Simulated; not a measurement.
Entries from a set of simulations; values are calculated unless marked as measured.

### Twisted 2H-WTe2 alternating trilayer, 27.80° (117 atoms): geometry optimisation

The cell holds 117 atoms: 39 W and 78 Te. Its edges and angles: a = 12.691 Å, b = 12.691 Å, c = 32.000 Å, α = 90.0°, β = 90.0°, γ = 120.0°. It derives from Te2W (2H-WTe2). 2H-WTe2 (a = 3.52 A) under 2H-WTe2 (a = 3.52 A), alternating trilayer, commensurate cell of 13 unit cells a layer, twist 27.80 deg; facing atoms 3.66, 3.48 A apart; 14 A of vacuum; flat layers, displaced by a Gaussian of 0.01 A; then relaxed. Regions: layer 1, 39 atoms (13 W and 26 Te); layer 2, 39 atoms (13 W and 26 Te); layer 3, 39 atoms (13 W and 26 Te). Vacuum lies along c.

- method: Kohn-Sham DFT, PBE+D4, PAW (set soft_2, large core), plane waves
- program: unnamed code
- settings of one run: cutoff 420 eV, 1×1×1 k-mesh, Fermi-Dirac occupations, smearing width 0.025 eV
- cost: 3 runs, 4.9 min in all on 8 threads of Intel Xeon Platinum 8488C (Sapphire Rapids), shared host (the runs of this entry)
- notes: One k-point samples the zone, so gaps and level spacings can miss the band edges. The program’s warnings: datasets by core and xc potential rough in thin density. Only the Γ point is sampled, in a cell whose shortest periodic width is 11 Å. Spin–orbit coupling is left out, which matters for the levels of the heavy elements.
- energy change in the relaxation: -4.044 meV/atom
- r.m.s. displacement: 0.06 Å
- largest displacement: 0.122 Å
- free energy per atom: -6758.8798 eV/atom
- r.m.s. force component: 0.00405 eV/Å
- spacing of highest filled and lowest empty level: 1.303 eV
- potential in mid-vacuum, over the Fermi level: 4.089 eV
- wall time of the 3 DFT runs: 4.9 min

Relaxation lowers the energy by 4.04 meV/atom and moves atoms by 0.06 Å r.m.s.; the r.m.s. force component goes from 0.19 to 0.0040 eV/Å, and the gap from 1.27 to 1.30 eV. By the final cutoffs no bond was broken or made. From the first step to the last the energy fell by 0.473 eV, and the largest move was 0.12 Å (Te62).

[Hosts, paths, dates, database ids (printed as entryN), source tags and the programs' standing remarks are cut or masked in the printed files.]
